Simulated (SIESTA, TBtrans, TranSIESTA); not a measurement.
# CO in line between two Bi chains: electron transport, part 4 of 4

Aim: how much does the transmission of CO in line between two Bi chains hang on the level of theory, and what does each level cost? The current runs along the third cell vector; the first and last atoms are layers of the leads.

SIESTA 5.4.2, TranSIESTA 5.4.2 and TBtrans 5.4.2; PBE, numerical atomic orbitals (DZP), PseudoDojo norm-conserving files converted to PSML; other levels are named step by step (the session's first sound run).

So far, transmission at the Fermi level: step 4 (T(E) at 0 V, case PBE, DZP) 1.63; step 6 (case basis TZP) 1.62; step 8 (LDA PseudoDojo norm-conserving, case functional LDA) 1.65; step 10 (case basis SZP) 1.63; step 12 (case periodic cell) 1.64.

## 14. Self-consistent junction, 0 V: weight = 0.2, history = 3 and mesh = 100

This step: PBE, numerical atomic orbitals (DZP), PseudoDojo norm-conserving files converted to PSML; open system by non-equilibrium Green functions (TranSIESTA 5.4.2).

Changed here: weight 0.2, history 3, mesh cutoff 100 Ry. The mixing changes the road to self-consistency and should leave the result alone.

Contents of DEV.fdf:

```
SystemLabel DEV
NumberOfAtoms 12
NumberOfSpecies 3
%block ChemicalSpeciesLabel
  1 83 Bi
  2 6 C
  3 8 O
%endblock ChemicalSpeciesLabel
LatticeConstant 1.0 Ang
%block LatticeVectors
  9.000000 0.000000 0.000000
  0.000000 9.000000 0.000000
  0.000000 0.000000 31.234500
%endblock LatticeVectors
AtomicCoordinatesFormat Ang
%block AtomicCoordinatesAndAtomicSpecies
  4.500000 4.500000 1.450000 1
  4.500000 4.500000 4.350000 1
  4.500000 4.500000 7.250000 1
  4.500000 4.500000 10.150000 1
  4.500000 4.500000 13.050000 1
  4.500000 4.500000 15.092300 2
  4.500000 4.500000 16.252300 3
  4.500000 4.500000 18.184500 1
  4.500000 4.500000 21.084500 1
  4.500000 4.500000 23.984500 1
  4.500000 4.500000 26.884500 1
  4.500000 4.500000 29.784500 1
%endblock AtomicCoordinatesAndAtomicSpecies
XC.Functional GGA
XC.Authors PBE
PAO.BasisSize DZP
PAO.EnergyShift 0.01 Ry
PAO.SplitNorm 0.15
Mesh.Cutoff 100 Ry
ElectronicTemperature 300 K
Spin non-polarized
MaxSCFIterations 200
SCF.MustConverge true
SCF.DM.Tolerance 0.002
SCF.H.Tolerance 0.03 eV
TS.SCF.DM.Tolerance 0.0001
TS.SCF.H.Tolerance 2.205e-04 Ry
SCF.Mixer.Method Pulay
SCF.Mixer.Weight 0.2
SCF.Mixer.History 3
WriteMullikenPop 1
%block kgrid.MonkhorstPack
  1 0 0 0.0
  0 1 0 0.0
  0 0 5 0.0
%endblock kgrid.MonkhorstPack
%block TS.Elecs
  Left
  Right
%endblock TS.Elecs
%block TS.Elec.Left
  HS ELEC.TSHS
  DM-init bulk
  chemical-potential Left
  semi-inf-direction -A3
  electrode-position 1
  bulk true
  Eta 0.0001 eV
  Out-of-core true
  tbt.Out-of-core false
%endblock TS.Elec.Left
%block TS.Elec.Right
  HS ELEC.TSHS
  DM-init bulk
  chemical-potential Right
  semi-inf-direction +A3
  electrode-position end -1
  bulk true
  Eta 0.0001 eV
  Out-of-core true
  tbt.Out-of-core false
%endblock TS.Elec.Right
%block TS.ChemPots
  Left
  Right
%endblock TS.ChemPots
%block TS.ChemPot.Left
  mu V/2
  contour.eq
    begin
      C-Left
      T-Left
    end
%endblock TS.ChemPot.Left
%block TS.Contour.C-Left
  part circle
  from -50.0 eV + V/2 to -10 kT + V/2
  points 25
  method g-legendre
%endblock TS.Contour.C-Left
%block TS.Contour.T-Left
  part tail
  from prev to inf
  points 10
  method g-fermi
%endblock TS.Contour.T-Left
%block TS.ChemPot.Right
  mu -V/2
  contour.eq
    begin
      C-Right
      T-Right
    end
%endblock TS.ChemPot.Right
%block TS.Contour.C-Right
  part circle
  from -50.0 eV - V/2 to -10 kT - V/2
  points 25
  method g-legendre
%endblock TS.Contour.C-Right
%block TS.Contour.T-Right
  part tail
  from prev to inf
  points 10
  method g-fermi
%endblock TS.Contour.T-Right
TS.Elecs.Neglect.Principal true
TS.Contours.Eq.Pole 2.5 eV
%block TS.Contours.nEq
  neq
%endblock TS.Contours.nEq
%block TS.Contour.nEq.neq
  part line
  from -|V|/2 - 5 kT to |V|/2 + 5 kT
  delta 0.02 eV
  method mid-rule
%endblock TS.Contour.nEq.neq
SaveElectrostaticPotential true
DM.UseSaveDM true
SolutionMethod transiesta
TS.Voltage 0 eV
TS.SCF.dQ.Converge false
TS.Contours.nEq.Eta 0.005 eV
```

On the command line:

```sh
> OMP_NUM_THREADS=1 mpirun -n 2 siesta DEV.fdf > dzp.v0.scf0.out
```

Log:

```text
[...]
initatomlists: Number of atoms, orbitals, and projectors:     12   206   201
siesta: k-grid: Number of k-points = 3
ts: Voltage                                         =    0.0000 Volts
Attempting to read DM, EDM from TSDE file... Failed...
Attempting to read DM from file... Failed...
InitMesh: MESH = 60 x 60 x 192 = 691200
[...]
iscf     Eharris(eV)        E_KS(eV)     FreeEng(eV)     dDmax    Ef(eV) dHmax(eV)
[...]
ts-scf:   30   -26799.474698   -26799.475786   -26799.475786  0.000089 -4.096208  0.003400
[...]
ts-q:    68.996    44.115     0.957    44.115     0.923 -0.891E-02
ts-scf:   33   -26799.475883   -26799.476497   -26799.476497  0.000050 -4.096208  0.002476
[...]
SCF Convergence by DM+H criterion
max |DM_out - DM_in|         :     0.0000498672
max |H_out - H_in|      (eV) :     0.0024762882
     Q(TS) - Q(dev)          :    -0.0089071568
SCF cycle converged after 33 iterations
Total charge                  [Q]  :    159.99109
Excess charge                [dQ]  : -8.90716E-03
siesta:         Total =  -22910.417135
siesta:         Fermi =      -4.096208
dhscf: Vacuum level (max, mean) =    0.046939   -0.051535 eV
Job completed
```

Run time: 36 s. Hardware: 2 MPI ranks of Arm Neoverse N1, shared host; peak memory 0.45 GiB.

The open region is not held to a fixed charge; it ends 0.0089 electron under neutrality, which is small. The largest force on an atom between the electrode layers and over 3 Å from them is 7.9 eV/Å, so this geometry lies far from its minimum at this level.

## 15. T(E) at 0 V: weight = 0.2, history = 3 and mesh = 100

This step: PBE, numerical atomic orbitals (DZP), PseudoDojo norm-conserving files converted to PSML; open system by non-equilibrium Green functions (TBtrans 5.4.2).

Contents of TBT.fdf:

```
TS.Voltage 0 eV
%block TBT.k
  1 0 0 0.0
  0 1 0 0.0
  0 0 1 0.0
%endblock TBT.k
%block TBT.Contour.line
  from -2.0125 eV to 2.0125 eV
  delta 0.025 eV
  method mid-rule
%endblock TBT.Contour.line
TBT.T.Bulk true
TBT.DOS.Gf true
TBT.T.Eig 3
TBT.Elecs.Eta 0.0001 eV
TBT.DOS.A true
TBT.Current.Orb true
%include DEV.fdf
```

On the command line:

```sh
> OMP_NUM_THREADS=1 mpirun -n 2 tbtrans TBT.fdf > dzp.v0.tbt0.out
```

Log:

```text
[set-up: chosen lines alone; mixer, timer, moment and ruler lines and repeats of a warning are left out throughout]
                           *  WELCOME TO TBtrans  *
reinit: Reading from file TBT.fdf
reinit: System Label: DEV
tbt: Number of transport k-points = 1
tbt: Electronic temperature (reference)             =  300.0000 K
tbt: No applied bias
tbt:           >> Electrodes <<
tbt: >> Left
tbt:   Chemical shift                               =    0.000000 eV
tbt:   Electronic temperature                       =  300.000000 K
[...]
tbt:   Chemical shift                               =    0.000000 eV
tbt:   Electronic temperature                       =  300.000000 K
tbt:   Electrode self-energy imaginary Eta          =  0.1000E-03 eV
ts:              >> TBtrans contour <<
 Left principal cell is perfect!
 Right principal cell is perfect!
Region (6): [A]-device
  [ 4 -- 9 ]
  [ 1 -- 3 ]
  [ 4 -- 5 ]
  [ 10 -- 12 ]
  [ 8 -- 9 ]
Region (3): [TRI] device region
tbt: [memory] sum of electrode and sparse: 884.969 kB
tbt: Estimated file size of DEV.TBT.nc: 4.773 MB
[...]
Currents (ensure entire Fermi function window):
Left -> Right, V [V] / I [A]:  0.00000     V /  0.00000     A
Left -> Right, V [V] / P [W]:  0.00000     V /  0.00000     W
```

Wall time 3.7 s (2 MPI ranks); peak memory 0.2 GiB.

One spin. Table of transmission by energy, zero at the Fermi level:

energy (eV), transmission and a bar:
```
   -2.000       0.04 
   -1.900       0.04 
   -1.800       0.04 
   -1.700       0.04 
   -1.600       0.04 
   -1.500       0.05 
   -1.400       1.71 ##########################
   -1.325       1.94 ##############################
   -1.300       1.94 ##############################
   -1.200       1.90 #############################
   -1.100       1.87 #############################
   -1.000       1.84 ############################
   -0.900       1.82 ############################
   -0.800       1.81 ############################
   -0.700       1.80 ############################
   -0.600       1.79 ############################
   -0.500       1.77 ###########################
   -0.400       1.75 ###########################
   -0.300       1.73 ###########################
   -0.200       1.70 ##########################
   -0.100       1.67 ##########################
    0.000       1.63 #########################
    0.100       1.58 ########################
    0.200       1.54 ########################
    0.300       1.48 #######################
    0.400       1.43 ######################
    0.500       1.36 #####################
    0.600       1.30 ####################
    0.700       1.23 ###################
    0.800       1.15 ##################
    0.900       1.07 ################
    1.000       0.99 ###############
    1.100       0.91 ##############
    1.200       0.82 ############
    1.300       0.72 ###########
    1.400       0.62 #########
    1.500       0.51 #######
    1.600       0.38 #####
    1.700       0.24 ###
    1.800       0.08 #
    1.900       0.08 #
    2.000       0.08 #
```

The conductance is 1.63 G0, within 0.5 % of that of the case PBE, DZP. The largest eigenchannels at the Fermi level pass 0.78, 0.78 and 0.063.

## 16. Results

| Property | Result |
| --- | --- |
| conductance, PBE, DZP | 1.63 G₀ |
| conductance, basis TZP | 1.62 G₀ |
| conductance, functional LDA | 1.65 G₀ |
| conductance, basis SZP | 1.63 G₀ |
| conductance, periodic cell | 1.64 G₀ |
| conductance, weight 0.2, history 3, mesh cutoff 100 Ry, no harm here | 1.63 G₀ |

The conductance is 1.63 G0 by PBE, DZP and spans 1.62 (basis TZP) to 1.65 G0 (functional LDA) over the 5 levels of the ladder counted here; side tests aren't counted. So the choice hardly matters here. In the case PBE, DZP the junction passes 54 % of what the lead's channels allow. Among rungs that give a conductance the cost spans 1.9 to 3.4 core-minutes on shared hosts, where costs within about 30 % count as alike and the number of cycles enters too; among the ladder's rungs the cheapest within 10 % of the conductance by PBE, DZP is functional LDA, periodic cell or basis SZP, a match at the Fermi level that need not hold over the whole curve. The geometry stands as built, unrelaxed; at zero bias the first case bears forces up to 7.9 eV/Å on atoms away from the electrode layers. The leads are evenly spaced chains of single atoms, an idealisation: real ones can dimerise or buckle, and some carry moments. Spin-orbit coupling is left out. Of the session's 19 records, 5 are not shown: repeated electrode runs and relaxations, cycles of the same form as earlier ones, some side tests of settings, or summaries that rest on unsound runs.

[Logs are printed without paths, hosts, clocks, repeated set-up lines and the standing remarks that a program may print on its own settings, such as how far it seeks lower states.]

[Hosts, paths, dates, database ids (printed as entryN), source tags and the programs' standing remarks are cut or masked in the printed files.]

[The hand estimate by Mott's formula is printed only where it lies within 25 % of the full integral.]
